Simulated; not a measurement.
# F-AlN-H chair bilayer (AA) in a perpendicular field

Wanted: the out-of-plane response of the F-AlN-H chair bilayer (AA). A positive field points along +c.

Main program and level: unnamed code; plane-wave DFT, PBE-D3(BJ), built-in PAW, in the first sound run; inputs show where later runs differ.

Most raw output is cut from this account.

### Step 1. The structure

The cell holds 8 atoms: 2 H, 2 N, 2 Al and 2 F. Cell: a = 3.168 Å, b = 3.168 Å, c = 27.380 Å, α = 90.0°, β = 90.0°, γ = 120.0°. Regions: layer 1: F-AlN-H chair, 4 atoms (1 H, 1 N, 1 Al and 1 F); layer 2: F-AlN-H chair, 4 atoms (1 H, 1 N, 1 Al and 1 F). Vacuum lies along c.

As a file:

```cif
data_structure
_symmetry_space_group_name_H-M 'P 1'
_symmetry_Int_Tables_number 1
_cell_length_a 3.1680
_cell_length_b 3.1680
_cell_length_c 27.3800
_cell_angle_alpha 90.000
_cell_angle_beta 90.000
_cell_angle_gamma 120.000
_cell_volume 237.98
loop_
_atom_site_label
_atom_site_type_symbol
_atom_site_fract_x
_atom_site_fract_y
_atom_site_fract_z
_atom_site_occupancy
H1 H 0.66667 0.33333 0.32871 1
N2 N 0.66667 0.33333 0.36596 1
Al3 Al 0.33333 0.66667 0.38934 1
F4 F 0.33333 0.66667 0.45435 1
H5 H 0.66667 0.33333 0.54565 1
N6 N 0.66667 0.33333 0.58291 1
Al7 Al 0.33333 0.66667 0.60628 1
F8 F 0.33333 0.66667 0.67129 1
```

### Step 2. Relaxation

The starting cell is a guess, so the in-plane lattice and the atoms are relaxed first, with the slab cut off from its images along the normal. The program lengthens the vector along the normal by itself, so c and the volume that it reports differ from the typed ones.

Contents of input.yaml:

```yaml
crystal:
  lattice:
    - [3.168, 0.0, 0.0]
    - [-1.584, 2.7435684792, 0.0]
    - [0.0, 0.0, 27.38]
  atoms:
    - { symbol: H, position: [0.6666666667, 0.3333333333, 0.3287070855] }
    - { symbol: "N", position: [0.6666666667, 0.3333333333, 0.3659605551] }
    - { symbol: Al, position: [0.3333333333, 0.6666666667, 0.3893352812] }
    - { symbol: F, position: [0.3333333333, 0.6666666667, 0.4543462381] }
    - { symbol: H, position: [0.6666666667, 0.3333333333, 0.5456537619] }
    - { symbol: "N", position: [0.6666666667, 0.3333333333, 0.5829072316] }
    - { symbol: Al, position: [0.3333333333, 0.6666666667, 0.6062819576] }
    - { symbol: F, position: [0.3333333333, 0.6666666667, 0.6712929145] }
  periodic: [true, true, false]
kpoints:
  mp_grid: { grid: [12, 12, 1] }
hamiltonian:
  xc: pbe
  dispersion: d3bj
scf:
  occupations: { method: fermi_dirac, width: 0.05 }
  convergence: { dr2_threshold: 1.0e-09 }
relax:
  f_tol: 0.004
  max_steps: 90
  cell: {}
output:
  write_potential: true
  write_density: true
  volumetric_format: npy
```

On the command line:

```
> dft run input.yaml --threads 2 --pin off --max-ram 3072MiB --backend cpu --events-out ev --progress --plain --runs-dir out
```

It took 2.6 min on 2 threads of AMD EPYC 7R43, shared host; peak memory 0.61 GiB.

Relaxation path:

| step | energy less that of the first step (eV) | largest force component (eV/Å) | volume (Å³) |
| --- | --- | --- | --- |
| 1 | 0.0000 | 2.6564 | 369.92 |
| 2 | -0.2913 | 1.7182 | 368.44 |
| 3 | -0.4353 | 0.7542 | 364.21 |
| 4 | -0.4560 | 0.1507 | 364.78 |
| 5 | -0.4580 | 0.0702 | 365.17 |
| 6 | -0.4592 | 0.0216 | 365.03 |
| 7 | -0.4593 | 0.0037 | 365.03 |
| 8* | -0.4553 | 0.0039 | 365.03 |
| 9 | -0.4555 | 0.0044 | 364.80 |
| 10 | -0.4556 | 0.0007 | 364.68 |
| 11* | -0.4553 | 0.0006 | 364.68 |

Relaxation steps marked * repeat the geometry before them on a plane-wave basis chosen anew for their cell, so energy and pressure can jump there.

The run keeps the 6 symmetry operations that it works with, so distortions that break them were not tested.

| cell as run | before | after | change |
| --- | --- | --- | --- |
| a (Å) | 3.168 | 3.146 | -0.7 % |
| b (Å) | 3.168 | 3.146 | -0.7 % |

The atoms that moved most (Å, along periodic axes as changes of fractional coordinates times the final cell, across vacuum about the mean position):

| atom | dx | dy | dz | length |
| --- | --- | --- | --- | --- |
| F8 | 0.000 | 0.000 | -0.488 | 0.488 |
| N2 | 0.000 | 0.000 | 0.432 | 0.432 |
| H1 | 0.000 | 0.000 | 0.421 | 0.421 |
| Al3 | 0.000 | 0.000 | 0.414 | 0.414 |
| H5 | 0.000 | 0.000 | -0.359 | 0.359 |
| Al7 | 0.000 | 0.000 | -0.355 | 0.355 |
| N6 | 0.000 | 0.000 | -0.352 | 0.352 |
| F4 | 0.000 | 0.000 | 0.287 | 0.287 |

Final coordinates:

```cif
data_structure
_symmetry_space_group_name_H-M 'P 1'
_symmetry_Int_Tables_number 1
_cell_length_a 3.1455
_cell_length_b 3.1455
_cell_length_c 42.5600
_cell_angle_alpha 90.000
_cell_angle_beta 90.000
_cell_angle_gamma 120.000
_cell_volume 364.68
loop_
_atom_site_label
_atom_site_type_symbol
_atom_site_fract_x
_atom_site_fract_y
_atom_site_fract_z
_atom_site_occupancy
H1 H 0.66667 0.33333 0.22136 1
N2 N 0.66667 0.33333 0.24557 1
Al3 Al 0.33333 0.66667 0.26020 1
F4 F 0.33333 0.66667 0.29905 1
H5 H 0.66667 0.33333 0.34261 1
N6 N 0.66667 0.33333 0.36673 1
Al7 Al 0.33333 0.66667 0.38169 1
F8 F 0.33333 0.66667 0.42039 1
```

Numbers from this step:

```
energy at zero smearing : -3499.2765 eV
```

The lattice constant a goes from 3.168 to 3.146 Å.

### Step 3. Single point, field 0

A sawtooth potential applies the field, turning back in the middle of the vacuum. With the dipole correction the typed value is the field outside the slab. The induced dipole is small, so the SCF threshold is tight.

The cell differs from the one that the last finished run ended in (c 42.560 → 26.470 Å).

Contents of input.yaml:

```yaml
crystal:
  lattice:
    - [3.1455183671, 0.0, 0.0]
    - [-1.5727591836, 2.724098814, 0.0]
    - [0.0, 0.0, 26.4703502861]
  atoms:
    - { symbol: H, position: [0.6666666667, 0.3333333333, 0.3400030564] }
    - { symbol: "N", position: [0.6666666667, 0.3333333333, 0.3789235449] }
    - { symbol: Al, position: [0.3333333333, 0.6666666667, 0.4024449625] }
    - { symbol: F, position: [0.3333333333, 0.6666666667, 0.4649007999] }
    - { symbol: H, position: [0.6666666667, 0.3333333333, 0.5349415887] }
    - { symbol: "N", position: [0.6666666667, 0.3333333333, 0.5737259685] }
    - { symbol: Al, position: [0.3333333333, 0.6666666667, 0.5977811303] }
    - { symbol: F, position: [0.3333333333, 0.6666666667, 0.6599969436] }
kpoints:
  mp_grid: { grid: [18, 18, 1] }
  band_path:
    path: [[0, 0, 0], [0.5, 0, 0], [0.33333333, 0.33333333, 0], [0, 0, 0]]
    npoints: 16
hamiltonian:
  xc: pbe
  dispersion: d3bj
scf:
  occupations: { method: fermi_dirac, width: 0.05 }
  convergence: { dr2_threshold: 1.0e-10 }
efield:
  axis: 3
  dipole_correction: true
  ramp_position: 0.97
  ramp_width: 0.06
  amplitude: 0
output:
  dos: { projected: true, e_range: [-6, 5] }
  bader: true
  write_potential: true
  write_density: true
  volumetric_format: npy
  elf: true
```

Run time: 1.9 min. Hardware: 2 threads; peak memory 0.59 GiB.

Numbers from this step:

- energy at zero smearing: -3499.2772 eV
- work function, upper face: 11.27 eV
- work function, lower face: 2.122 eV
- dipole along the normal: -0.4330 e·Å
- step between the vacuum levels: 9.145 eV

Running mean over a fixed 2.8 Å (it still follows the layers) of the planar mean; the ramp of the sawtooth is left out. Electron's electrostatic potential energy less the Fermi level against z:

| z (Å) | electron's electrostatic potential energy less the Fermi level (eV) |
| --- | --- |
| 3.5 | 2.12 |
| 4.0 | 2.11 |
| 4.5 | 2.10 |
| 5.0 | 2.08 |
| 5.5 | 2.03 |
| 6.0 | 1.96 |
| 6.5 | 1.84 |
| 7.0 | 1.62 |
| 7.5 | 1.14 |
| 8.0 | 0.376 |
| 8.5 | -1.14 |
| 9.0 | -3.72 |
| 9.5 | -5.53 |
| 10.0 | -6.64 |
| 10.5 | -6.54 |
| 11.0 | -6.44 |
| 11.5 | -4.50 |
| 12.0 | -1.52 |
| 12.5 | 0.607 |
| 13.0 | 1.63 |
| 13.5 | 1.87 |
| 14.0 | 0.828 |
| 14.5 | -0.801 |
| 15.0 | -2.15 |
| 15.5 | -2.37 |
| 16.0 | -2.22 |
| 16.5 | -0.980 |
| 17.0 | 2.23 |
| 17.5 | 4.98 |
| 18.0 | 7.18 |
| 18.5 | 8.60 |
| 19.0 | 10.2 |
| 19.5 | 11.1 |
| 20.0 | 11.3 |
| 20.5 | 11.3 |
| 21.0 | 11.3 |
| 21.5 | 11.3 |
| 22.0 | 11.3 |
| 22.5 | 11.3 |
| 23.0 | 11.3 |

The density of states has structure finer than the step of the table below, so its rows give means over 0.2 eV, whole bins alone (the curve runs from -6 to 1.99 eV). Peaks (eV: height): -5.53: 8.38, -4.87: 8.30, -4.70: 7.72, -1.62: 9.91, -1.48: 18.9, -0.98: 7.42, -0.27: 7.25.

Table of density of states by energy, zero at the Fermi level; means over each step:

| energy (eV) | density of states (states/eV a cell) |
| --- | --- |
| -5.8 | 3.32 |
| -5.6 | 5.12 |
| -5.4 | 4.81 |
| -5.2 | 4.63 |
| -5.0 | 3.79 |
| -4.8 | 6.99 |
| -4.6 | 5.23 |
| -4.4 | 3.81 |
| -4.2 | 2.12 |
| -4.0 | 1.12 |
| -3.8 | 1.45 |
| -3.6 | 1.54 |
| -3.4 | 0.802 |
| -3.2 | 0.654 |
| -3.0 | 0.715 |
| -2.8 | 0.756 |
| -2.6 | 0.790 |
| -2.4 | 0.870 |
| -2.2 | 0.993 |
| -2.0 | 1.35 |
| -1.8 | 2.47 |
| -1.6 | 4.33 |
| -1.4 | 5.75 |
| -1.2 | 3.59 |
| -1.0 | 5.99 |
| -0.8 | 3.41 |
| -0.6 | 3.73 |
| -0.4 | 4.41 |
| -0.2 | 4.81 |
| 0.0 | 1.53 |
| 0.2 | 0.335 |
| 0.4 | 0.355 |
| 0.6 | 0.377 |
| 0.8 | 0.392 |
| 1.0 | 0.408 |
| 1.2 | 0.419 |
| 1.4 | 0.439 |
| 1.6 | 0.565 |
| 1.8 | 0.740 |

Projected DOS per atom over height of the atomic layer and energy from the Fermi level. Layers: H N Al F H N Al F from below.

Ten even steps from '_' (0.00 states/eV) to '@' (3.61 states/eV), each cell a mean:
```
________________
________________
________________
________________
________________
__________..__::
__________::__@@
__________::__**
__________==__%%
__________--__##
__________..__==
__________..____
__________..____
__________..____
__________..____
__________::____
__________::____
__..__..__==..__
__--__##__--____
__::__**__..____
__==__%%________
__::__++________
```
Columns: height of the atomic layer (Å) from 9 to 17.5 (not evenly spaced); rows upwards: energy from the Fermi level (eV) from -5.96 to 1.96.

Electronic bands along the path, in eV, zero at the Fermi level:

| point | band 13 | band 14 | band 15 | band 16 | band 17 | band 18 | band 19 | band 20 |
| --- | --- | --- | --- | --- | --- | --- | --- | --- |
| Γ | -0.37 | -0.37 | -0.29 | -0.02 | -0.02 | 1.58 | 2.61 | 3.63 |
| halfway | -1.54 | -0.80 | -0.74 | -0.14 | 1.02 | 2.98 | 3.58 | 4.43 |
| M | -1.61 | -1.21 | -1.17 | -0.25 | 2.38 | 3.88 | 4.66 | 6.00 |
| halfway | -2.12 | -1.47 | -1.07 | -0.51 | 3.17 | 4.26 | 5.05 | 6.25 |
| K | -3.16 | -1.48 | -0.90 | -0.83 | 4.33 | 4.71 | 4.89 | 5.87 |
| halfway | -1.64 | -1.19 | -0.67 | -0.31 | 1.41 | 3.46 | 3.77 | 4.80 |
| Γ | -0.37 | -0.37 | -0.29 | -0.02 | -0.02 | 1.58 | 2.61 | 3.63 |

ELF in the ca plane at fractional y = 0.333, with atoms of H and N within 0.2 Å of it. It is the smooth field of the valence electrons, not physical close to the nuclei.

Ten even steps from '0' (0.00) to '9' (0.99), each cell a mean:
```
00000000012343210013556888300110014567884001
00000000012343200038997577510000059975675100
00000000012343200049997137510000179981375100
00000000012343200027987678510000059876785100
00000000012343210002456787301221003567874112
00000000012344310000012454113553000124541135
00000000012344310000001121024664100011210145
00000000012344310000113565113453000135652134
```
Columns run along c (16.0 Å, from fractional 0.06 to 0.66 of the cell), rows up along a (3.1 Å). Atoms in or near the plane, at fractional coordinates: H at (0.34, 0.67), N at (0.38, 0.67), H at (0.53, 0.67), N at (0.57, 0.67).

Electrostatic potential energy in the ca plane at fractional y = 0.333, with atoms of H and N within 0.2 Å of it. With pseudopotentials it is smooth inside the atoms' cores, unlike the true potential.

Values in eV, 5 rows by 16 columns, each cell a mean:
```
  3   2   2   1   0  -5 -17  -9   0   2  -1 -11 -10   2   6   6
  3   2   2   1   0 -24 -40 -18   1   2 -16 -38 -25   3   6   6
  3   2   2   1   0  -5 -18  -9   0   2  -2 -12 -11   2   6   6
  3   2   2   1   1  -1  -4 -11  -2   2   2   0  -9  -1   5   6
  3   2   2   1   1   0  -4 -11  -2   2   2   0  -8  -1   5   6
```
Columns run along c (16.0 Å, from fractional 0.13 to 0.74 of the cell; values clipped at the 3rd and 97th percentile), rows up along a (3.1 Å). Atoms in or near the plane, at fractional coordinates: H at (0.34, 0.67), N at (0.38, 0.67), H at (0.53, 0.67), N at (0.57, 0.67).

Valence density in the ca plane at fractional y = 0.333, with atoms of H and N within 0.2 Å of it. It is the smooth field of the valence electrons, not physical close to the nuclei.

Ten steps, logarithmic in the rise over the least value, from '0' (0.0 e/Å³) to '9' (3.6 e/Å³), each cell a mean:
```
00000000000001234677532222111346776422221000
00000000000001467899742111013578997521110000
00000000000002478999742100014789998521000000
00000000000001357898642111113568997521110000
00000000000000134566532232211245665422222100
00000000000000012344333444311123444333443100
00000000000000011233333454310112333334553200
00000000000000112444433344211123444333443100
```
Columns run along c (16.0 Å, from fractional 0.13 to 0.74 of the cell), rows up along a (3.1 Å). Atoms in or near the plane, at fractional coordinates: H at (0.34, 0.67), N at (0.38, 0.67), H at (0.53, 0.67), N at (0.57, 0.67).

The work function of the upper face is 11.27 eV.

### Step 4. Single point, field 0.03 V/Å

input.yaml: that of step 3 with these lines changed.

```diff
@@ -30,6 +30,4 @@
   ramp_width: 0.06
-  amplitude: 0
+  amplitude: 0.03
 output:
-  dos: { projected: true, e_range: [-6, 5] }
-  bader: true
   write_potential: true
@@ -37,2 +35 @@
   volumetric_format: npy
-  elf: true
```

Run time: 43 s. Hardware: 2 threads; peak memory 0.56 GiB; 83 s of CPU time.

The dipole is -0.416 e·Å, 0.0169 e·Å from its value without field.

### Step 5. Atoms held, field -0.03 V/Å

input.yaml: that of step 4 with these lines changed.

```diff
@@ -30,3 +30,3 @@
   ramp_width: 0.06
-  amplitude: 0.03
+  amplitude: -0.03
 output:
```

Run time: 42 s. Hardware: 2 threads; peak memory 0.57 GiB.

The dipole is -0.450 e·Å, -0.0168 e·Å from its value without field.

### Step 6. Atoms held, field 0.15 V/Å

input.yaml: that of step 5 with these lines changed.

```diff
@@ -30,3 +30,3 @@
   ramp_width: 0.06
-  amplitude: -0.03
+  amplitude: 0.15
 output:
```

Wall time 42 s (2 threads); peak memory 0.55 GiB.

The dipole is -0.347 e·Å, 0.0858 e·Å from its value without field.

### Step 7. Single point, field 0.25 V/Å

input.yaml: that of step 6 with these lines changed.

```diff
@@ -30,3 +30,3 @@
   ramp_width: 0.06
-  amplitude: 0.15
+  amplitude: 0.25
 output:
```

Wall time 66 s (2 threads); peak memory 0.54 GiB; 1.8 min of CPU time.

The dipole is -0.288 e·Å, 0.145 e·Å from its value without field.

### Step 8. Atoms held, field -0.25 V/Å

input.yaml: that of step 7 with these lines changed.

```diff
@@ -30,4 +30,6 @@
   ramp_width: 0.06
-  amplitude: 0.25
+  amplitude: -0.25
 output:
+  dos: { projected: true, e_range: [-6, 5] }
+  bader: true
   write_potential: true
@@ -35 +37,2 @@
   volumetric_format: npy
+  elf: true
```

Wall time 2.1 min (2 threads); peak memory 0.55 GiB.

The dipole is -0.570 e·Å, -0.137 e·Å from its value without field.

### Step 9. Response, atoms held

This step: plane-wave DFT, PBE-D3(BJ), built-in PAW; response to a field along the normal, atoms held.

The dipoles give the slope, and the difference of two potentials shows where the field is screened.

This step gave:

```
equivalent conductor thickness p/(ε₀AE) : 11.88 Å
distance between the outer atoms        : 8.470 Å
```

The dipole of the cell by applied field:

| applied field (V/Å) | dipole of the cell (e·Å) |
| --- | --- |
| -0.250 | -0.570 |
| -0.030 | -0.450 |
| 0.000 | -0.433 |
| 0.030 | -0.416 |
| 0.150 | -0.347 |
| 0.250 | -0.288 |

Local field over the applied field, running mean. From the potentials at -0.03 and 0.03 V/Å; running mean over 2.5 Å. Table of local field over applied field by z:

| z (Å) | local field over applied field |
| --- | --- |
| 5 | 0.834 |
| 6 | 0.620 |
| 7 | 0.318 |
| 8 | 0.0577 |
| 9 | -0.0457 |
| 10 | -0.0478 |
| 11 | -0.0479 |
| 12 | -0.0685 |
| 13 | -0.0825 |
| 14 | -0.0760 |
| 15 | -0.0148 |
| 16 | 0.0438 |
| 17 | 0.240 |
| 18 | 0.584 |
| 19 | 0.898 |
| 20 | 0.992 |
| 21 | 1.000 |
| 22 | 1.00 |

Electrons, planar mean, per unit field. Induced electron density against z:

z (Å), induced electron density (e/Å³ per V/Å) and a bar from the least value:
```
      4.5    0.00047 #######################
      5.0    0.00075 ########################
      5.5    0.00114 ##########################
      6.0    0.00160 ############################
      6.5    0.00196 ##############################
      7.0    0.00205 ##############################
      7.5    0.00181 #############################
      8.0    0.00127 ###########################
      8.5    0.00039 #######################
      9.0   -0.00050 ###################
      9.5   -0.00019 ####################
     10.0   -0.00030 ####################
     10.5    0.00039 #######################
     11.0    0.00031 #######################
     11.5   -0.00030 ####################
     12.0    0.00007 ######################
     12.5    0.00022 ######################
     13.0    0.00038 #######################
     13.5   -0.00005 #####################
     14.0   -0.00041 ###################
     14.5   -0.00026 ####################
     15.0   -0.00061 ###################
     15.5   -0.00042 ###################
     16.0   -0.00018 ####################
     16.5    0.00021 ######################
     17.0   -0.00085 ##################
     17.5   -0.00495 
     18.0   -0.00326 #######
     18.5   -0.00163 ##############
     19.0   -0.00046 ###################
     19.5   -0.00011 #####################
     20.0   -0.00002 #####################
     20.5    0.00000 #####################
     21.0    0.00000 #####################
     21.5    0.00000 #####################
```

By hand: between -0.03 and 0.03 V/Å the dipole changes by 0.03375 e·Å, a slope of 0.5625 e·Å²/V. A perfect conductor of thickness t has p = ε₀AEt, so t = 180.95 × 0.5625 / 8.569 = 11.88 Å (e/ε₀ = 180.95 V·Å, A in Å²).

The induced dipole is that of a conductor 11.88 Å thick.

### Step 10. Same geometry, cutoff 420 eV, functional LDA

This step: plane-wave DFT, LDA, built-in PAW.

The geometry is kept and the functional is LDA; other changes against the main runs: SCF threshold 1.0e-10 → 1.0e-09 eV, k-mesh 18×18×1 → 6×6×1 and no dispersion term, which doesn't act on the electrons.

input.yaml: that of step 8 with these lines changed.

```diff
@@ -15,12 +15,8 @@
 kpoints:
-  mp_grid: { grid: [18, 18, 1] }
-  band_path:
-    path: [[0, 0, 0], [0.5, 0, 0], [0.33333333, 0.33333333, 0], [0, 0, 0]]
-    npoints: 16
+  mp_grid: { grid: [6, 6, 1] }
 hamiltonian:
-  xc: pbe
-  dispersion: d3bj
+  xc: lda
 scf:
   occupations: { method: fermi_dirac, width: 0.05 }
-  convergence: { dr2_threshold: 1.0e-10 }
+  convergence: { dr2_threshold: 1.0e-09 }
 efield:
@@ -30,6 +26,4 @@
   ramp_width: 0.06
-  amplitude: -0.25
+  amplitude: 0.1
 output:
-  dos: { projected: true, e_range: [-6, 5] }
-  bader: true
   write_potential: true
@@ -37,2 +31 @@
   volumetric_format: npy
-  elf: true
```

Wall time 11 s (2 threads); peak memory 0.4 GiB.

Numbers from this step:

| Quantity | Value |
| --- | --- |
| energy at zero smearing | -3399.4914 eV |
| dipole along the normal | -0.3946 e·Å |

The dipole is -0.395 e·Å.

### Step 11. Same geometry, cutoff 420 eV, functional LDA (run 2)

The same run in the opposite field.

input.yaml: that of step 10 with these lines changed.

```diff
@@ -26,3 +26,3 @@
   ramp_width: 0.06
-  amplitude: 0.1
+  amplitude: -0.1
 output:
```

The job ended after 8.4 s (2 threads; peak memory 0.4 GiB).

The dipole is -0.504 e·Å.

### Step 12. Response at this level

This step: plane-wave DFT, LDA, built-in PAW; response to a field along the normal, atoms held.

The two signs of the field give the slope at this level.

Numbers from this step:

```yaml
equivalent_conductor_thickness_p_eps_0ae: 11.59 Å
```

The induced dipole is that of a conductor 11.59 Å thick.

### Step 13. Same geometry, cutoff 420 eV, functional PBE

This step: plane-wave DFT, PBE, built-in PAW.

The geometry is kept and the functional is PBE; other changes against the main runs: SCF threshold 1.0e-10 → 1.0e-09 eV, k-mesh 18×18×1 → 6×6×1 and no dispersion term, which doesn't act on the electrons.

input.yaml: that of step 11 with these lines changed.

```diff
@@ -17,3 +17,3 @@
 hamiltonian:
-  xc: lda
+  xc: pbe
 scf:
@@ -26,3 +26,3 @@
   ramp_width: 0.06
-  amplitude: -0.1
+  amplitude: 0.1
 output:
```

The job ended after 10 s (2 threads; peak memory 0.42 GiB; 17 s of CPU time).

The dipole is -0.389 e·Å.

(Continued in part 2 of 2.)

[Logs are printed without paths, hosts, clocks, repeated set-up lines and the standing remarks that a program may print on its own settings, such as how far it seeks lower states.]

[Hosts, paths, dates, database ids (printed as entryN), source tags and the programs' standing remarks are cut or masked in the printed files.]

[Maps of the electrostatic potential energy from the program leave out the sawtooth potential of an applied field or a dipole correction, so their vacuum need not be flat; planar profiles and work functions include it.]

[The density of states shown here was stored with 400 of the rows of the run's finer table, so its peaks can read low, often by over a quarter, or be missed, and its means over a window can be off by a tenth or more.]
